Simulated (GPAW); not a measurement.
# CaI2 (2H monolayer): G0W0 on several meshes in GPAW

How does the mesh move the gap of CaI2 (2H monolayer)?

Program: GPAW 26.7.0. Level of theory: LDA and many-body steps on it, plane waves. Results are calculated unless marked as measured.

### Step 1. Set-up

The cell holds 3 atoms: 1 Ca and 2 I. Cell: a = 4.211 Å, b = 4.211 Å, c = 15.000 Å, α = 90.0°, β = 90.0°, γ = 120.0°. Vacuum lies along c.

As a file:

```cif
data_structure
_symmetry_space_group_name_H-M 'P 1'
_symmetry_Int_Tables_number 1
_cell_length_a 4.2113
_cell_length_b 4.2113
_cell_length_c 15.0000
_cell_angle_alpha 90.000
_cell_angle_beta 90.000
_cell_angle_gamma 120.000
_cell_volume 230.38
loop_
_atom_site_label
_atom_site_type_symbol
_atom_site_fract_x
_atom_site_fract_y
_atom_site_fract_z
_atom_site_occupancy
Ca1 Ca 0.33333 0.66667 0.50000 1
I2 I 0.66667 0.33333 0.62796 1
I3 I 0.66667 0.33333 0.37204 1
```

The structure was relaxed with LDA. The runs that relaxed it are not among those shown. Spin-orbit coupling is left out unless a step names it.

### Step 2. Empty states on the mesh, 6×6×1 mesh, 384 bands

This step: GPAW 26.7.0; DFT, LDA, plane waves, PAW.

The sums over transitions need many empty states on a uniform mesh; this step solves for them.

run.py

```python
import json
import numpy as np
from gpaw.mpi import world
from gpaw import GPAW

calc = GPAW('gs.gpw').fixed_density(kpts={'size': (6, 6, 1), 'gamma': True},
    parallel={'domain': 1, 'band': 1},
    txt='nscf.txt')
calc.diagonalize_full_hamiltonian(nbands=384)
calc.write('full.gpw', mode='all')
res = {}
kpts = calc.get_ibz_k_points()
res['kpts'] = kpts
res['eigenvalues'] = [calc.get_eigenvalues(kpt=k) for k in range(len(kpts))]
res['n_electrons'] = calc.get_number_of_electrons()

if world.rank == 0:
    with open('result.json', 'w') as f:
        json.dump(res, f, default=lambda x: x.tolist())
```

Command:

```console
mpirun -n 4 gpaw python run.py
```

Numbers of over 12 decimals in the logs are rounded to 6 here.

What it wrote:

```text
Diagonalizing LCAO Hamiltonian
Converting LCAO to pw mode
convergence criteria:
- Maximum integral of absolute [eigenst]ate change: 4e-08 eV^2 / valence electron
maximum number of iterations: 100

SCF iterations
|iter     |     time |      energy | eigst |  dens |
|iter:   1|  |             | +1.37 |       |
|iter:   2|  |             | +0.31 |       |
|iter:   3|  |             | -0.61 |       |
[...]
|iter:  20|  |             | -6.99 |       |
|iter:  21|  |             | -7.24 |       |
|iter:  22|  |             | -7.51c|       |
SCF steps: 22
  __  _  _
 | _ |_)|_||  |
 |__||  | ||/\| - 26.7.0

Input parameters:
  mode=PW(ecut=450.000000),
  convergence={'density': 1e-06, 'bands': -3},
  gpts=array([21, 21, 75]),
  kpts=MonkhorstPack(size=(6, 6, 1), gamma=True),
  maxiter=100,
  nbands=19,
  occupations=Occupations(name='fermi-dirac', width=0.001, fixmagmom=False),
  parallel={'domain': 1, 'band': 1},
  xc=XC(name='LDA')
Matrix size: 5013x5013
# Writing to full.gpw (mode='all')
  [... matrices ...]

timing:  # [seconds]
  Total: 226.472  # ━━━━━━━━━━━━━━━━━━━━━━━━━━━━━━━━━━━━━━━━━━━━━━━━━━━━━━━━━
```

It took 3.9 min on 4 MPI ranks of Arm Neoverse V1, shared host; peak memory 8.5 GiB; 16 min of CPU time.

Numbers from this step:

* gap: 2.977 eV
* k of the valence top: 0, 0, 0
* k of the conduction bottom: 0.5, 0.5, 0
* least direct gap: 3.337 eV
* k points computed: 7
* lowest point of the top converged band, above the valence top: 79.2226 eV

On this mesh the gap is 2.977 eV.

### Step 3. 6×6×1

Now the one-shot GW correction: screening in the RPA, then the self-energy of the levels asked for.

This step: G0W0 on LDA, plane waves, PAW.

run.py

```python
import json
import numpy as np
from gpaw.mpi import world
from gpaw.response.g0w0 import G0W0

gw = G0W0('full.gpw',
    filename='gw',
    kpts=[0, 6],
    bands=(10, 14),
    ecut=24,
    nbands=61,
    truncation='2D',
    integrate_gamma='sphere',
    q0_correction=True,
    frequencies={'type': 'nonlinear', 'domega0': 0.15, 'omega2': 15.0},
    eta=0.1,
    nblocksmax=True)
gw.calculate()
res = {mode: {k: v for k, v in r.items() if k != 'sigma_eskwn'}
       for mode, r in gw.all_results.items()}

if world.rank == 0:
    with open('result.json', 'w') as f:
        json.dump(res, f, default=lambda x: x.tolist())
```

Command:

```console
mpirun -n 4 gpaw python run.py
```

What it wrote:

```text
Using integrator: PointIntegrator
NonLinearFrequencyDescriptor(from 0.000 to 61.556 eV, 153 points)
Nonperiodic BCs:  [False False  True]
Using integrator: PointIntegrator
NonLinearFrequencyDescriptor(from 0.000 to 61.556 eV, 153 points)
Nonperiodic BCs:  [False False  True]
Applying analytical 2D correction to W:
    Evaluating Gamma point contribution to W on a 23x23x1 grid
  ___  _ _ _
 |   || | | |
 | | || | | |
 |__ ||_____|
 |___|

BZ k-points: Symmetries present (total): 12

  [... matrices ...]
36 k-points: 6 x 6 x 1 Monkhorst-Pack grid + [1/12,1/12,0.000000]
7 k-points in the irreducible part of the Brillouin zone
       k-points in crystal coordinates                weights
   0:     0.00000000    0.00000000    0.00000000          1/36
   1:     0.16666667    0.00000000    0.00000000          6/36
   2:     0.33333333   -0.16666667    0.00000000          6/36
   3:     0.33333333    0.00000000    0.00000000          6/36
   4:     0.33333333    0.33333333    0.00000000          2/36
   5:     0.50000000    0.33333333    0.00000000         12/36
   6:     0.50000000    0.50000000    0.00000000          3/36

Distributing spins, k-points and bands (1 x 2 x 4) over 1 process
Number of blocks: 4

Quasi particle states:
k-points (IBZ indices): [0, 6]
Band range: (10, 14)
  [... matrices ...]
Computational parameters:
Plane wave cut-off: 24 eV
Number of bands: 61
Coulomb cutoff: 2D
Broadening: 0.1 eV

fxc modes: GW
Kernel: RPA
Using full-frequency real axis integration
Summing all q:

Calculating screened Coulomb potential
2D Coulomb truncation
NonLinearFrequencyDescriptor(from 0.000 to 61.556 eV, 153 points)
Removing empty qpoint cache files...

Calculating chi0 body with:
    Ground state adapter containing:
    Number of spins: 1
    Number of kpoints: 36
    Number of irreducible kpoints: 7
    Number of completely occupied states: 12
    Number of partially occupied states: 12
    Occupied states memory: 6.056213 M / cpu

    Linear response parametrization:
    q_c: [1.3877787807814457e-17, 1.3877787807814457e-17, 0.0]
    Number of frequency points: 153
    Planewave cutoff: 24.0
    Number of bands: 61
    Number of planewaves: 65
    Broadening (eta): 0.1
    comm.size: 4
    kncomm.size: 1
    blockcomm.size: 4

    Memory estimate of potentially large arrays:
        chi0_wGG: 2.465916 M / cpu
Integrating chi0 body.

Symmetries of q_c:
    Direct symmetries (Uq -> q): 12
    Indirect symmetries (TUq -> q): 12
In total 24 allowed symmetries.

  [... matrices ...]
7 groups of equivalent kpoints. 80.555556% reduction.

Integral kind: spectral function
Integrating chi0 head and wings.

Symmetries of q_c:
    Direct symmetries (Uq -> q): 12
    Indirect symmetries (TUq -> q): 12
In total 24 allowed symmetries.

  [... matrices ...]
7 groups of equivalent kpoints. 80.555556% reduction.

Integral kind: spectral function wings

Calculating chi0 body with:
    Ground state adapter containing:
    Number of spins: 1
    Number of kpoints: 36
    Number of irreducible kpoints: 7
    Number of completely occupied states: 12
    Number of partially occupied states: 12
[... the further q-points ...]

Results:
f:      Occupation numbers
eps:     KS-eigenvalues [eV]
vxc:     KS vxc [eV]
exx:     Exact exchange [eV]
sigma:   Self-energies [eV]
dsigma:  Self-energy derivatives
Z:       Renormalization factors
qp:      QP-energies [eV]

k-point 0 (0): (0.000, 0.000, 0.000)                GW
band       f     eps     vxc     exx   sigma  dsigma       Z      qp
                                                                   GW
  10   1.000  -2.379 -15.252 -17.616   1.861  -0.233   0.811  -2.787
  11   1.000  -2.379 -15.252 -17.616   1.861  -0.234   0.811  -2.787
  12   0.000   1.678 -11.614  -6.099  -2.809  -0.237   0.809   3.866
  13   0.000   1.822 -11.157  -6.091  -2.656  -0.218   0.821   3.800

k-point 1 (6): (0.500, 0.500, 0.000)                GW
band       f     eps     vxc     exx   sigma  dsigma       Z      qp
                                                                   GW
  10   1.000  -3.008 -14.578 -17.330   1.994  -0.247   0.802  -3.616
  11   1.000  -2.740 -14.545 -17.210   1.913  -0.245   0.803  -3.342
  12   0.000   0.598 -10.755  -5.499  -2.795  -0.226   0.816   2.606
  13   0.000   2.844 -13.088  -7.028  -2.869  -0.246   0.803   5.406
```

Elapsed: 33 s, on 4 MPI ranks; peak memory 1.6 GiB; 2.2 min of CPU time.

This step gave:

```yaml
g0w0_gap_on_the_points_computed: 5.393 eV
least_direct_g0w0_gap_on_the_computed_points: 5.948 eV
z_at_the_valence_top: 0.8106
z_at_the_conduction_bottom: 0.8158
starting_gap_on_the_mesh: 2.977 eV
k_of_the_valence_top: 0, 0, 0
k_of_the_conduction_bottom: 0.5, 0.5, 0
```

The gap on the mesh goes from 2.98 eV to 5.39 eV, a correction of +2.42 eV.

### Step 4. Empty states on the mesh, 9×9×1 mesh, 71 bands

This step: DFT, LDA, plane waves, PAW.

run.py

```python
import json
import numpy as np
from gpaw.mpi import world
from gpaw import GPAW

calc = GPAW('gs.gpw').fixed_density(kpts={'size': (9, 9, 1), 'gamma': True},
    nbands=82,
    convergence={'bands': 71},
    txt='nscf.txt')
calc.write('full.gpw', mode='all')
res = {}
kpts = calc.get_ibz_k_points()
res['kpts'] = kpts
res['eigenvalues'] = [calc.get_eigenvalues(kpt=k) for k in range(len(kpts))]
res['n_electrons'] = calc.get_number_of_electrons()

if world.rank == 0:
    with open('result.json', 'w') as f:
        json.dump(res, f, default=lambda x: x.tolist())
```

Command:

```console
mpirun -n 4 gpaw python run.py
```

What it wrote:

```text
Diagonalizing LCAO Hamiltonian
Converting LCAO to pw mode
convergence criteria:
- Maximum integral of absolute [eigenst]ate change: 4e-08 eV^2 / valence electron
maximum number of iterations: 100

SCF iterations
|iter     |     time |      energy | eigst |  dens |
|iter:   1|  |             | +3.82 |       |
|iter:   2|  |             | +2.45 |       |
|iter:   3|  |             | +1.31 |       |
[...]
|iter:  12|  |             | -6.60 |       |
|iter:  13|  |             | -7.14 |       |
|iter:  14|  |             | -7.57c|       |
SCF steps: 14
  __  _  _
 | _ |_)|_||  |
 |__||  | ||/\| - 26.7.0

Input parameters:
  mode=PW(ecut=450.000000),
  convergence={'bands': 71},
  gpts=array([21, 21, 75]),
  kpts=MonkhorstPack(size=(9, 9, 1), gamma=True),
  maxiter=100,
  nbands=82,
  occupations=Occupations(name='fermi-dirac', width=0.001, fixmagmom=False),
  parallel={},
  xc=XC(name='LDA')
# Writing to full.gpw (mode='all')
  [... matrices ...]

timing:  # [seconds]
  Total: 0.046  # ━━━━━━━━━━━━━━━━━━━━━━━━━━━━━━━━━━━━━━━━━━━━━━━━━━━━━━━━━━━
```

It took 33 s on 4 MPI ranks; peak memory 0.93 GiB; 2.2 min of CPU time.

Numbers from this step:

| Property | Result |
| --- | --- |
| gap | 2.997 eV |
| k of the valence top | 0, 0, 0 |
| k of the conduction bottom | 0.4444, 0, 0 |
| least direct gap | 3.364 eV |
| k points computed | 12 |
| lowest point of the top converged band, above the valence top | 23.85 eV |

On this mesh the gap is 2.997 eV.

### Step 5. 9×9×1

This step: G0W0 on LDA, plane waves, PAW.

run.py

```python
import json
import numpy as np
from gpaw.mpi import world
from gpaw.response.g0w0 import G0W0

gw = G0W0('full.gpw',
    filename='gw',
    kpts=[0, 9],
    bands=(10, 14),
    ecut=24,
    nbands=61,
    truncation='2D',
    integrate_gamma='sphere',
    q0_correction=True,
    frequencies={'type': 'nonlinear', 'domega0': 0.15, 'omega2': 15.0},
    eta=0.1,
    nblocksmax=True)
gw.calculate()
res = {mode: {k: v for k, v in r.items() if k != 'sigma_eskwn'}
       for mode, r in gw.all_results.items()}

if world.rank == 0:
    with open('result.json', 'w') as f:
        json.dump(res, f, default=lambda x: x.tolist())
```

Command:

```console
mpirun -n 4 gpaw python run.py
```

What it wrote:

```text
Using integrator: PointIntegrator
NonLinearFrequencyDescriptor(from 0.000 to 61.556 eV, 153 points)
Nonperiodic BCs:  [False False  True]
Using integrator: PointIntegrator
NonLinearFrequencyDescriptor(from 0.000 to 61.556 eV, 153 points)
Nonperiodic BCs:  [False False  True]
Applying analytical 2D correction to W:
    Evaluating Gamma point contribution to W on a 15x15x1 grid
  ___  _ _ _
 |   || | | |
 | | || | | |
 |__ ||_____|
 |___|

BZ k-points: Symmetries present (total): 12

  [... matrices ...]
81 k-points: 9 x 9 x 1 Monkhorst-Pack grid
12 k-points in the irreducible part of the Brillouin zone
       k-points in crystal coordinates                weights
   0:     0.00000000    0.00000000    0.00000000          1/81
   1:     0.11111111    0.00000000    0.00000000          6/81
   2:     0.22222222   -0.11111111    0.00000000          6/81
[...]
9:     0.44444444    0.00000000    0.00000000          6/81
          ...
  11:     0.44444444    0.44444444    0.00000000          6/81

Distributing spins, k-points and bands (1 x 2 x 4) over 1 process
Number of blocks: 4

Quasi particle states:
k-points (IBZ indices): [0, 9]
Band range: (10, 14)
  [... matrices ...]
Computational parameters:
Plane wave cut-off: 24 eV
Number of bands: 61
Coulomb cutoff: 2D
Broadening: 0.1 eV

fxc modes: GW
Kernel: RPA
Using full-frequency real axis integration
Summing all q:

Calculating screened Coulomb potential
2D Coulomb truncation
NonLinearFrequencyDescriptor(from 0.000 to 61.556 eV, 153 points)
Removing empty qpoint cache files...

Calculating chi0 body with:
    Ground state adapter containing:
    Number of spins: 1
    Number of kpoints: 81
    Number of irreducible kpoints: 12
    Number of completely occupied states: 12
[...]
Linear response parametrization:
    q_c: [0.0, 0.0, 0.0]
    Number of frequency points: 153
    Planewave cutoff: 24.0
    Number of bands: 61
    Number of planewaves: 65
    Broadening (eta): 0.1
    comm.size: 4
    kncomm.size: 1
    blockcomm.size: 4

    Memory estimate of potentially large arrays:
        chi0_wGG: 2.465916 M / cpu
Integrating chi0 body.

Symmetries of q_c:
    Direct symmetries (Uq -> q): 12
    Indirect symmetries (TUq -> q): 12
In total 24 allowed symmetries.

  [... matrices ...]
12 groups of equivalent kpoints. 85.185185% reduction.

Integral kind: spectral function
Integrating chi0 head and wings.

Symmetries of q_c:
    Direct symmetries (Uq -> q): 12
    Indirect symmetries (TUq -> q): 12
In total 24 allowed symmetries.

  [... matrices ...]
12 groups of equivalent kpoints. 85.185185% reduction.

Integral kind: spectral function wings

Calculating chi0 body with:
    Ground state adapter containing:
    Number of spins: 1
    Number of kpoints: 81
    Number of irreducible kpoints: 12
    Number of completely occupied states: 12
    Number of partially occupied states: 12
[... the further q-points ...]

Results:
f:      Occupation numbers
eps:     KS-eigenvalues [eV]
vxc:     KS vxc [eV]
exx:     Exact exchange [eV]
sigma:   Self-energies [eV]
dsigma:  Self-energy derivatives
Z:       Renormalization factors
qp:      QP-energies [eV]

k-point 0 (0): (0.000, 0.000, 0.000)                GW
band       f     eps     vxc     exx   sigma  dsigma       Z      qp
                                                                   GW
  10   1.000  -2.379 -15.252 -17.613   1.850  -0.235   0.809  -2.793
  11   1.000  -2.379 -15.252 -17.613   1.850  -0.235   0.809  -2.793
  12   0.000   1.678 -11.614  -6.100  -2.804  -0.242   0.805   3.860
[...]
k-point 1 (9): (0.444, 0.000, 0.000)                GW
band       f     eps     vxc     exx   sigma  dsigma       Z      qp
                                                                   GW
[...]
12   0.000   0.618 -10.819  -5.533  -2.798  -0.224   0.817   2.649
  13   0.000   2.826 -13.162  -7.075  -2.864  -0.246   0.803   5.412
```

It took 98 s on 4 MPI ranks; peak memory 2 GiB; 6.5 min of CPU time.

This step gave:

```yaml
g0w0_gap_on_the_points_computed: 5.443 eV
least_direct_g0w0_gap_on_the_computed_points: 6.010 eV
z_at_the_valence_top: 0.8095
z_at_the_conduction_bottom: 0.8167
starting_gap_on_the_mesh: 2.997 eV
k_of_the_valence_top: 0, 0, 0
k_of_the_conduction_bottom: 0.4444, 0, 0
```

Against G0W0 in GPAW (6×6×1 mesh, 61 bands, screening to 24 eV, full frequency, Hilbert transform), the gap moves by +0.050 eV.

### Step 6. The runs together

Times are wall times on 4 MPI ranks of Arm Neoverse V1, shared host, good to a factor of about two.

```tsv
run	mesh	bands	screening cutoff (eV)	DFT gap (eV)	gap on the mesh (eV)	direct (eV)	time
6×6×1	6×6×1	61	24	2.977	5.393	5.948	33 s
9×9×1	9×9×1	61	24	2.997	5.443	6.010	98 s
```

### Step 7. Outcome

```json
{
  "6×6×1": "5.393 eV",
  "9×9×1": "5.443 eV",
  "known limits": "not at the basis limit; no spin-orbit coupling"
}
```

**Reading.** 9×9×1: +0.050 eV against 6×6×1, +0.020 eV of it in the start. Bands and cutoff are finite, so the gap is not at the basis limit. The miss can reach some tenths of an eV and take either sign; the mesh is an error of its own. These stock PAW sets were not made for GW; the filled d or f shell of I lies in the frozen core, which bears on start and correction. In the G0W0 runs levels were corrected at 2 k points alone, so a gap called «on the mesh» is the least over those, and an edge elsewhere would be missed. Mesh or cutoff lie under what a gap needs, so these runs test behaviour and cost; their gaps are not to be quoted. The many-body steps are scalar-relativistic: spin-orbit coupling is not in them.

[Paths, hosts, dates, memory and timing lines, banners, echoed tables and standing remarks are left out of the program output.]

[Logs are printed without paths, hosts, clocks, repeated set-up lines and the standing remarks that a program may print on its own settings, such as how far it seeks lower states.]

[Runs of the session that timed out or met a known fault of the program may be left out.]

[Hosts, paths, dates, database ids (printed as entryN), source tags and the programs' standing remarks are cut or masked in the printed files.]
